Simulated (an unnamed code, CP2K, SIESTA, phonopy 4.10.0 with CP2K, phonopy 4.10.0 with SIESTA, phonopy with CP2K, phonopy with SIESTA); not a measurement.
# BaSi3 (Pm-3m): frozen phonons in the unit cell, part 3 of 3

Is this structure of BaSi3 (Pm-3m) stable at the zone centre, and do the programs agree?

unnamed code; DFT PBEsol, scalar-relativistic, plane waves, PAW (first level; the others are named where they enter).

So far, highest optical zone-centre mode (no LO-TO term) (cm⁻¹): step 6 (linear response in the unnamed code, PBEsol) 241; step 9 (force constants by phonopy, SIESTA PBEsol SZP (own cell)) 273.

The structure was built from a prototype and need not be the compound's stable phase.

### Step 11. Displaced cells, SIESTA PBEsol TZP

Strictly confined atomic orbitals (TZP) keep the basis small; forces then carry an error of the basis and a ripple from the real-space grid.

This step: DFT PBEsol, numerical atomic orbitals (TZP), PseudoDojo norm-conserving pseudopotentials converted to PSML (SIESTA 5.4.2).

Input file forces.py:

```python
import os
import numpy as np
from ase.io import read, write
from ase.units import Rydberg
from ase.calculators.siesta import Siesta
from ase.calculators.siesta.parameters import Species
from glob import glob

def calculator(label):
    return Siesta(label='siesta', directory=label, command='mpirun -n 2 siesta < PREFIX.fdf > PREFIX.out', xc='PBEsol', basis_set='TZP',
                  energy_shift=0.002 * Rydberg, mesh_cutoff=800 * Rydberg, spin='non-polarized', pseudo_path=os.path.abspath('pseudo'), symlink_pseudos=True,
                  species=[Species(symbol=e, basis_set='TZP', pseudopotential=e + '.psml') for e in ['Ba', 'Si']],
                  fdf_arguments={'kgrid.MonkhorstPack': ['10 0 0 0.0', '0 10 0 0.0', '0 0 10 0.0'], 'SCF.DM.Tolerance': 1e-6, 'MaxSCFIterations': 200, 'SCF.MustConverge': True,
                                 'ElectronicTemperature': '0.1 eV', 'SCF.Mixer.Weight': 0.2, 'SCF.Mixer.History': 8, 'Diag.ParallelOverK': True,
                                 'Grid.CellSampling': ['0.5 0.5 0.0', '0.5 0.0 0.5', '0.0 0.5 0.5']})

forces = []
for name in sorted(glob('POSCAR-*')):
    atoms = read(name, format='vasp')
    atoms.calc = calculator(name.replace('POSCAR', 'disp'))
    forces.append(atoms.get_forces())
    print(name, 'energy', round(atoms.get_potential_energy(), 6), 'eV  largest force', round(float(abs(forces[-1]).max()), 5), 'eV/A', flush=True)
np.save('forces.npy', np.array(forces))
```

Input file POSCAR:

```
Ba Si
 1.0000000000000000
     4.4078759662406055   -0.0000000000000000    0.0000000000000000
    -0.0000000000000000    4.4078759662406055    0.0000000000000000
     0.0000000000000000    0.0000000000000000    4.4078759662406055
 Ba  Si 
   1   3
Direct
  0.0000000000000000 -0.0000000000000000 -0.0000000000000000
 -0.0000000000000000  0.5000000000000000  0.5000000000000000
  0.5000000000000000  0.0000000000000000  0.5000000000000000
  0.5000000000000000  0.5000000000000000  0.0000000000000000
```

Input file displace.py:

```python
import phonopy
from phonopy.interface.calculator import read_crystal_structure, write_supercells_with_displacements

cell, info = read_crystal_structure('POSCAR', interface_mode='vasp')
ph = phonopy.Phonopy(cell, supercell_matrix=[1, 1, 1], primitive_matrix='P')
ph.generate_displacements(distance=0.03)
write_supercells_with_displacements('vasp', ph.supercell, ph.supercells_with_displacements)
ph.save('phonopy_disp.yaml')
print(len(ph.supercells_with_displacements), 'displaced supercells of', len(ph.supercell), 'atoms')
```

On the command line:

```
python displace.py
python forces.py
```

The program printed:

```text
POSCAR-001 energy -1106.415026 eV  largest force 0.47916 eV/A
POSCAR-002 energy -1106.421768 eV  largest force 0.1762 eV/A
```

Numbers from this step:

```yaml
net_force_left_over_by_displaced_cell: 9.00e-5, 2.00e-5 eV/Å
```

The largest force components lie between 0.18 and 0.48 eV/Å.

### Step 12. From forces to phonons, SIESTA PBEsol TZP

Input file phonons.py:

```python
import numpy as np
import phonopy

ph = phonopy.load('phonopy_disp.yaml', produce_fc=False, is_nac=False)
f = np.load('forces.npy')
ph.forces = f - f.mean(axis=1, keepdims=True)
ph.produce_force_constants()
ph.symmetrize_force_constants()
ph.run_qpoints([[0, 0, 0]])
print('THz', np.round(ph.qpoints.frequencies[0], 3))
ph.set_irreps([0, 0, 0], degeneracy_tolerance=0.05)
ph.show_irreps()
```

On the command line:

```
python phonons.py
```

The program printed:

```text
THz [-6.486 -6.486 -6.486 -0.     0.     0.     7.911  7.911  7.911  9.659
  9.659  9.659]

-------------------------------
  Irreducible representations
-------------------------------
q-point: [0. 0. 0.]
Point group: m-3m
Point group at q-point: m-3m

Original rotation matrices:

     1         2         3         4         5         6
 --------  --------  --------  --------  --------  --------
  1  0  0  -1  0  0   0 -1  0   0  1  0  -1  0  0   1  0  0
  0  1  0   0 -1  0   1  0  0  -1  0  0   0 -1  0   0  1  0
  0  0  1   0  0 -1   0  0  1   0  0 -1   0  0  1   0  0 -1

     7         8         9        10        11        12
 --------  --------  --------  --------  --------  --------
  0  1  0   0 -1  0   1  0  0  -1  0  0   0 -1  0   0  1  0
 -1  0  0   1  0  0   0 -1  0   0  1  0  -1  0  0   1  0  0
  0  0  1   0  0 -1   0  0 -1   0  0  1   0  0 -1   0  0  1

    13        14        15        16        17        18
 --------  --------  --------  --------  --------  --------
 -1  0  0   1  0  0   0  1  0   0 -1  0   0  0  1   0  0 -1
  0  1  0   0 -1  0   1  0  0  -1  0  0   1  0  0  -1  0  0
  0  0 -1   0  0  1   0  0 -1   0  0  1   0  1  0   0 -1  0

    19        20        21        22        23        24
 --------  --------  --------  --------  --------  --------
  0  0  1   0  0 -1   0  0  1   0  0 -1   0  0  1   0  0 -1
  0 -1  0   0  1  0  -1  0  0   1  0  0   0  1  0   0 -1  0
  1  0  0  -1  0  0   0 -1  0   0  1  0  -1  0  0   1  0  0

    25        26        27        28        29        30
 --------  --------  --------  --------  --------  --------
  0  0 -1   0  0  1   0  0 -1   0  0  1   0  0 -1   0  0  1
  1  0  0  -1  0  0   0 -1  0   0  1  0  -1  0  0   1  0  0
  0 -1  0   0  1  0  -1  0  0   1  0  0   0  1  0   0 -1  0

    31        32        33        34        35        36
 --------  --------  --------  --------  --------  --------
  0  0 -1   0  0  1   0  1  0   0 -1  0   1  0  0  -1  0  0
[...]
37        38        39        40        41        42
 --------  --------  --------  --------  --------  --------
[...]
43        44        45        46        47        48
 --------  --------  --------  --------  --------  --------
[...]
Transformation matrix:

 1.000  0.000  0.000
 0.000  1.000  0.000
 0.000  0.000  1.000

Rotation matrices after transformation matrix:

     E         i        C4        S4       C4^2       sgh
 --------  --------  --------  --------  --------  --------
[...]
C4        S4       C4^2       sgh       C2        sgd
 --------  --------  --------  --------  --------  --------
[...]
C4^2       sgh       C2        sgd       C3        S6
 --------  --------  --------  --------  --------  --------
[...]
C2        sgd       C3        S6        C4        S4
 --------  --------  --------  --------  --------  --------
[...]
C3        S6        C2        sgd       C3        S6
 --------  --------  --------  --------  --------  --------
[...]
C4        S4        C3        S6        C4        S4
 --------  --------  --------  --------  --------  --------
[...]
0  1  0   0 -1  0   0  0  1   0  0 -1   0  0  1   0  0 -1
  1  0  0  -1  0  0   1  0  0  -1  0  0   0 -1  0   0  1  0

    C3        S6        C2        sgd       C3        S6
 --------  --------  --------  --------  --------  --------
  0 -1  0   0  1  0  -1  0  0   1  0  0   0 -1  0   0  1  0
  0  0  1   0  0 -1   0  0  1   0  0 -1   0  0 -1   0  0  1
 -1  0  0   1  0  0   0  1  0   0 -1  0   1  0  0  -1  0  0

    C2        sgd       C3        S6        C4        S4
 --------  --------  --------  --------  --------  --------
 -1  0  0   1  0  0   0  1  0   0 -1  0   1  0  0  -1  0  0
  0  0 -1   0  0  1   0  0 -1   0  0  1   0  0 -1   0  0  1
  0 -1  0   0  1  0  -1  0  0   1  0  0   0  1  0   0 -1  0

Character table:

  1 (  -6.486): T1u
    ( 3,   0.0) ( 3, 180.0) ( 1,   0.0) ( 1, 180.0) ( 1, 180.0) ( 1,   0.0)
    ( 1,   0.0) ( 1, 180.0) ( 1, 180.0) ( 1,   0.0) ( 1, 180.0) ( 1,   0.0)
    ( 1, 180.0) ( 1,   0.0) ( 1, 180.0) ( 1,   0.0) ( 0,   0.0) ( 0,   0.0)
    ( 1, 180.0) ( 1,   0.0) ( 0,   0.0) ( 0,   0.0) ( 1,   0.0) ( 1, 180.0)
    ( 0,   0.0) ( 0,   0.0) ( 1, 180.0) ( 1,   0.0) ( 0,   0.0) ( 0,   0.0)
    ( 1,   0.0) ( 1, 180.0) ( 0,   0.0) ( 0,   0.0) ( 1,   0.0) ( 1, 180.0)
    ( 0,   0.0) ( 0,   0.0) ( 1, 180.0) ( 1,   0.0) ( 0,   0.0) ( 0,   0.0)
    ( 1, 180.0) ( 1,   0.0) ( 0,   0.0) ( 0,   0.0) ( 1,   0.0) ( 1, 180.0)

  4 (  -0.000): T1u
    ( 3,   0.0) ( 3, 180.0) ( 1,   0.0) ( 1, 180.0) ( 1, 180.0) ( 1,   0.0)
    ( 1,   0.0) ( 1, 180.0) ( 1, 180.0) ( 1,   0.0) ( 1, 180.0) ( 1,   0.0)
    ( 1, 180.0) ( 1,   0.0) ( 1, 180.0) ( 1,   0.0) ( 0,   0.0) ( 0,   0.0)
    ( 1, 180.0) ( 1,   0.0) ( 0,   0.0) ( 0,   0.0) ( 1,   0.0) ( 1, 180.0)
    ( 0,   0.0) ( 0,   0.0) ( 1, 180.0) ( 1,   0.0) ( 0,   0.0) ( 0,   0.0)
    ( 1,   0.0) ( 1, 180.0) ( 0,   0.0) ( 0,   0.0) ( 1,   0.0) ( 1, 180.0)
    ( 0,   0.0) ( 0,   0.0) ( 1, 180.0) ( 1,   0.0) ( 0,   0.0) ( 0,   0.0)
    ( 1, 180.0) ( 1,   0.0) ( 0,   0.0) ( 0,   0.0) ( 1,   0.0) ( 1, 180.0)

  7 (   7.911): T2u
[...]
10 (   9.659): T1u
    ( 3,   0.0) ( 3, 180.0) ( 1,   0.0) ( 1, 180.0) ( 1, 180.0) ( 1,   0.0)
    ( 1,   0.0) ( 1, 180.0) ( 1, 180.0) ( 1,   0.0) ( 1, 180.0) ( 1,   0.0)
    ( 1, 180.0) ( 1,   0.0) ( 1, 180.0) ( 1,   0.0) ( 0,   0.0) ( 0,   0.0)
    ( 1, 180.0) ( 1,   0.0) ( 0,   0.0) ( 0,   0.0) ( 1,   0.0) ( 1, 180.0)
    ( 0,   0.0) ( 0,   0.0) ( 1, 180.0) ( 1,   0.0) ( 0,   0.0) ( 0,   0.0)
    ( 1,   0.0) ( 1, 180.0) ( 0,   0.0) ( 0,   0.0) ( 1,   0.0) ( 1, 180.0)
    ( 0,   0.0) ( 0,   0.0) ( 1, 180.0) ( 1,   0.0) ( 0,   0.0) ( 0,   0.0)
    ( 1, 180.0) ( 1,   0.0) ( 0,   0.0) ( 0,   0.0) ( 1,   0.0) ( 1, 180.0)
```

Numbers from this step:

* highest optical zone-centre mode (no LO-TO term): 322.2 cm⁻¹
* lowest optical zone-centre mode: -216.4 cm⁻¹

No LO-TO term; unit eigenvectors of the mass-weighted matrix. The modes at Γ (shares of kinetic energy by element, %) (negative means imaginary):

| mode | frequency (cm⁻¹) | symmetry | Ba % | Si % |
| --- | --- | --- | --- | --- |
| 1 | -216.4 | T1u | 5 | 95 |
| 2 | -216.4 | T1u | 5 | 95 |
| 3 | -216.4 | T1u | 5 | 95 |
| 4 | 0.0 | T1u | 62 | 38 |
| 5 | 0.0 | T1u | 62 | 38 |
| 6 | 0.0 | T1u | 62 | 38 |
| 7 | 263.9 | T2u | 0 | 100 |
| 8 | 263.9 | T2u | 0 | 100 |
| 9 | 263.9 | T2u | 0 | 100 |
| 10 | 322.2 | T1u | 33 | 67 |
| 11 | 322.2 | T1u | 33 | 67 |
| 12 | 322.2 | T1u | 33 | 67 |

Displacements in mode 1 (-216.4 cm⁻¹), the largest set to 1:
```
Ba1  0.00  0.02 -0.11
Si2  0.00  0.04 -0.23
Si3  0.00 -0.18 -0.23
Si4  0.00  0.04  1.00
```

Displacements in mode 12 (322.2 cm⁻¹), the largest set to 1:
```
Ba1  0.00 -0.01 -0.45
Si2  0.00  0.02  1.00
Si3  0.00  0.00  1.00
Si4  0.00  0.02  0.21
```

The highest optical mode goes from 241 cm⁻¹ in the first level to 322 cm⁻¹ in the same cell.

### Step 13. The two compared: unnamed-code PBEsol and SIESTA PBEsol TZP

The SIESTA run has an energy shift of 0.002 Ry.

Worked out from the results:

- root-mean-square difference: 65.53 cm⁻¹
- largest difference: 81.6 cm⁻¹

Optical modes, paired by symmetry label. Frequencies side by side, by row:

| q (reciprocal lattice) | mode | unnamed-code PBEsol (cm⁻¹) | SIESTA PBEsol TZP (cm⁻¹) |
| --- | --- | --- | --- |
| 0 0 0 | 1 | -231.2 | -216.4 |
| 0 0 0 | 2 | -231.2 | -216.4 |
| 0 0 0 | 3 | -231.2 | -216.4 |
| 0 0 0 | 7 | 186.4 | 263.9 |
| 0 0 0 | 8 | 186.4 | 263.9 |
| 0 0 0 | 9 | 186.4 | 263.9 |
| 0 0 0 | 10 | 240.6 | 322.2 |
| 0 0 0 | 11 | 240.6 | 322.2 |
| 0 0 0 | 12 | 240.6 | 322.2 |

The largest difference on the solved modes is 81.6 cm⁻¹, 34 % of the first level's highest frequency, on a mode that goes from 241 to 322 cm⁻¹.

### Step 14. Displaced cells, CP2K GFN1-xTB

Extended tight binding keeps a minimal basis and fitted matrix elements, to save cost against DFT; its parameters were fitted to molecules.

This step: GFN1-xTB tight binding, periodic (CP2K 2026.2).

Input file forces.py:

```python
import os
import numpy as np
from ase.io import read, write
from ase.calculators.cp2k import CP2K
from glob import glob

INP = '''&FORCE_EVAL
 &DFT
  &QS
   METHOD xTB
   EPS_DEFAULT 1E-12
   &XTB
    GFN_TYPE 1
    DO_EWALD T
    CHECK_ATOMIC_CHARGES F
   &END
  &END
  &POISSON
   &EWALD
    EWALD_TYPE SPME
    ALPHA 1.0
    GMAX 75
   &END
  &END
  &KPOINTS
   SCHEME MONKHORST-PACK 10 10 10
   GAMMA_CENTERED T
  &END
  &SCF
   EPS_SCF 1E-6
   SCF_GUESS ATOMIC
   ADDED_MOS 8
   &DIAGONALIZATION
   &END
   &MIXING
    METHOD BROYDEN_MIXING
    ALPHA 0.2
    NBUFFER 10
   &END
   &SMEAR
    METHOD FERMI_DIRAC
    ELECTRONIC_TEMPERATURE 1160
   &END
  &END
 &END
&END'''

def calculator(label):
    return CP2K(command='mpirun -n 2 cp2k.psmp -s', label=label, xc=None, basis_set=None, basis_set_file=None, potential_file=None,
                pseudo_potential=None, cutoff=None, max_scf=200, poisson_solver=None, stress_tensor=False, print_level='MEDIUM', inp=INP)

forces = []
for name in sorted(glob('POSCAR-*')):
    atoms = read(name, format='vasp')
    atoms.calc = calculator(name.replace('POSCAR', 'disp'))
    forces.append(atoms.get_forces())
    print(name, 'energy', round(atoms.get_potential_energy(), 6), 'eV  largest force', round(float(abs(forces[-1]).max()), 5), 'eV/A', flush=True)
    atoms.calc.close()
np.save('forces.npy', np.array(forces))
```

POSCAR is that of step 11.

displace.py is that of step 11.

On the command line:

```
python displace.py
python forces.py
```

The program printed:

```text
POSCAR-001 energy -160.90659 eV  largest force 0.22954 eV/A
POSCAR-002 energy -160.910379 eV  largest force 0.09894 eV/A
```

Numbers from this step:

```
net force left over, by displaced cell : 0, 0 eV/Å
```

The largest force components lie between 0.099 and 0.23 eV/Å.

### Step 15. From forces to phonons, CP2K GFN1-xTB

phonons.py is that of step 12.

On the command line:

```
python phonons.py
```

The program printed:

```text
THz [-7.007 -7.007 -7.007 -0.    -0.    -0.     5.459  5.459  5.459  6.819
  6.819  6.819]

-------------------------------
  Irreducible representations
-------------------------------
q-point: [0. 0. 0.]
Point group: m-3m
Point group at q-point: m-3m

Original rotation matrices:

     1         2         3         4         5         6
 --------  --------  --------  --------  --------  --------
  1  0  0  -1  0  0   0 -1  0   0  1  0  -1  0  0   1  0  0
  0  1  0   0 -1  0   1  0  0  -1  0  0   0 -1  0   0  1  0
  0  0  1   0  0 -1   0  0  1   0  0 -1   0  0  1   0  0 -1

     7         8         9        10        11        12
 --------  --------  --------  --------  --------  --------
[...]
13        14        15        16        17        18
 --------  --------  --------  --------  --------  --------
[...]
37        38        39        40        41        42
[...]
43        44        45        46        47        48
[...]
Transformation matrix:

 1.000  0.000  0.000
 0.000  1.000  0.000
 0.000  0.000  1.000
[...]
C4^2       sgh       C2        sgd       C3        S6
[...]
C2        sgd       C3        S6        C4        S4
[...]
C3        S6        C2        sgd       C3        S6
[...]
C4        S4        C3        S6        C4        S4
[...]
C3        S6        C2        sgd       C3        S6
 --------  --------  --------  --------  --------  --------
[...]
C2        sgd       C3        S6        C4        S4
 --------  --------  --------  --------  --------  --------
[...]
0  0 -1   0  0  1   0  0 -1   0  0  1   0  0 -1   0  0  1
  0 -1  0   0  1  0  -1  0  0   1  0  0   0  1  0   0 -1  0

Character table:

  1 (  -7.007): T1u
    ( 3,   0.0) ( 3, 180.0) ( 1,   0.0) ( 1, 180.0) ( 1, 180.0) ( 1,   0.0)
    ( 1,   0.0) ( 1, 180.0) ( 1, 180.0) ( 1,   0.0) ( 1, 180.0) ( 1,   0.0)
    ( 1, 180.0) ( 1,   0.0) ( 1, 180.0) ( 1,   0.0) ( 0,   0.0) ( 0,   0.0)
[...]
4 (   0.000): T1u
[...]
7 (   5.459): T2u
[...]
10 (   6.819): T1u
[...]
( 0,   0.0) ( 0,   0.0) ( 1, 180.0) ( 1,   0.0) ( 0,   0.0) ( 0,   0.0)
    ( 1, 180.0) ( 1,   0.0) ( 0,   0.0) ( 0,   0.0) ( 1,   0.0) ( 1, 180.0)
```

Worked out from the results:

| Property | Result |
| --- | --- |
| highest optical zone-centre mode (no LO-TO term) | 227.5 cm⁻¹ |
| lowest optical zone-centre mode | -233.7 cm⁻¹ |

No LO-TO term; unit eigenvectors of the mass-weighted matrix. The modes at Γ (shares of kinetic energy by element, %) (negative means imaginary):

| mode | frequency (cm⁻¹) | symmetry | Ba % | Si % |
| --- | --- | --- | --- | --- |
| 1 | -233.7 | T1u | 4 | 96 |
| 2 | -233.7 | T1u | 4 | 96 |
| 3 | -233.7 | T1u | 4 | 96 |
| 4 | 0.0 | T1u | 62 | 38 |
| 5 | 0.0 | T1u | 62 | 38 |
| 6 | 0.0 | T1u | 62 | 38 |
| 7 | 182.1 | T2u | 0 | 100 |
| 8 | 182.1 | T2u | 0 | 100 |
| 9 | 182.1 | T2u | 0 | 100 |
| 10 | 227.5 | T1u | 34 | 66 |
| 11 | 227.5 | T1u | 34 | 66 |
| 12 | 227.5 | T1u | 34 | 66 |

The highest optical mode goes from 241 cm⁻¹ in the first level to 227 cm⁻¹ in the same cell, which was relaxed with PBEsol and not with GFN1-xTB.

### Step 16. Side by side: unnamed-code PBEsol and CP2K GFN1-xTB

Numbers from this step:

| Quantity | Value |
| --- | --- |
| root-mean-square difference | 8.09 cm⁻¹ |
| largest difference | 13.1 cm⁻¹ |

Optical modes, paired by symmetry label. Frequencies side by side, by row:

| q (reciprocal lattice) | mode | unnamed-code PBEsol (cm⁻¹) | CP2K GFN1-xTB (cm⁻¹) |
| --- | --- | --- | --- |
| 0 0 0 | 1 | -231.2 | -233.7 |
| 0 0 0 | 2 | -231.2 | -233.7 |
| 0 0 0 | 3 | -231.2 | -233.7 |
| 0 0 0 | 7 | 186.4 | 182.1 |
| 0 0 0 | 8 | 186.4 | 182.1 |
| 0 0 0 | 9 | 186.4 | 182.1 |
| 0 0 0 | 10 | 240.6 | 227.5 |
| 0 0 0 | 11 | 240.6 | 227.5 |
| 0 0 0 | 12 | 240.6 | 227.5 |

The largest difference on the solved modes is 13.1 cm⁻¹, 5.4 % of the first level's highest frequency, on a mode that goes from 241 to 228 cm⁻¹.

### Step 17. All levels side by side

Results are set side by side.

Optical modes at the zone centre, no LO-TO term. Levels:

| level | volume (Å³/atom) | highest (cm⁻¹) | median (cm⁻¹) | lowest optical (cm⁻¹) | imaginary modes | CPU time (s) |
| --- | --- | --- | --- | --- | --- | --- |
| unnamed-code PBEsol | 21.41 | 240.6 | 186.3 | -231.2 | 3 | 71.5 |
| SIESTA PBEsol SZP (own cell) | 22.36 | 272.8 | 211.5 | -250.6 | 3 | – |
| SIESTA PBEsol TZP | 21.41 | 322.2 | 263.9 | -216.4 | 3 | – |
| CP2K GFN1-xTB | 21.41 | 227.5 | 182.1 | -233.7 | 3 | – |

The highest mode spans 227.5 to 322.2 cm⁻¹ over the rows.

### Step 18. Summary of results

```json
{"space group after relaxation": "Pm-3m", "volume per atom": "21.4 Å³", "highest and lowest optical mode, unnamed-code PBEsol": "241 and -231 cm⁻¹", "highest and lowest optical mode, SIESTA PBEsol SZP (own cell)": "273 and -251 cm⁻¹", "highest and lowest optical mode, SIESTA PBEsol TZP": "322 and -216 cm⁻¹", "highest and lowest optical mode, CP2K GFN1-xTB": "228 and -234 cm⁻¹", "highest optical zone-centre mode (no LO-TO term) (first level)": "240.6 cm⁻¹"}
```

What this shows: With unnamed-code PBEsol the optical modes of BaSi3 at the zone centre run from 231i to 241 cm⁻¹, so the structure is a saddle point at this level. In the first level's cell, CP2K GFN1-xTB misses unnamed-code PBEsol by 3.4 %, and SIESTA PBEsol TZP, the farthest, misses it by 27 % of its highest frequency (root mean square). Each in its own relaxed cell, SIESTA PBEsol SZP misses unnamed-code PBEsol by 11 % of its highest frequency (root mean square). Of the further levels SIESTA PBEsol SZP (own cell) and CP2K GFN1-xTB stand closest, 14 % apart by the same measure. Imaginary modes count as negative numbers here; near zero a small change of the force constants moves a frequency far, so these shares overstate differences in soft modes and another measure could rank the levels otherwise. Every level has imaginary modes at the zone centre, so this structure is a saddle point. Fitted and semiempirical models are trusted only near the systems that they were fitted to. These are harmonic frequencies at zero temperature: anharmonic shifts and linewidths and thermal expansion are left out. Spin-orbit coupling is left out, which can matter for the heavy elements here. In a metal the frequencies hang on the k mesh and the smearing, most of all near Kohn anomalies. The structure is a hypothetical one, built on a prototype. The electrons are smeared by 0.0999611 and 0.1 eV in the forces, which acts like an electron temperature; in a metal or semimetal, modes can move by several per cent with it and with the k mesh.

[Host names and launcher messages were left out of these logs when they were recorded.]

[Logs are printed without paths, hosts, clocks, repeated set-up lines and the standing remarks that a program may print on its own settings, such as how far it seeks lower states.]

[Hosts, paths, dates, database ids (printed as entryN), source tags and the programs' standing remarks are cut or masked in the printed files.]
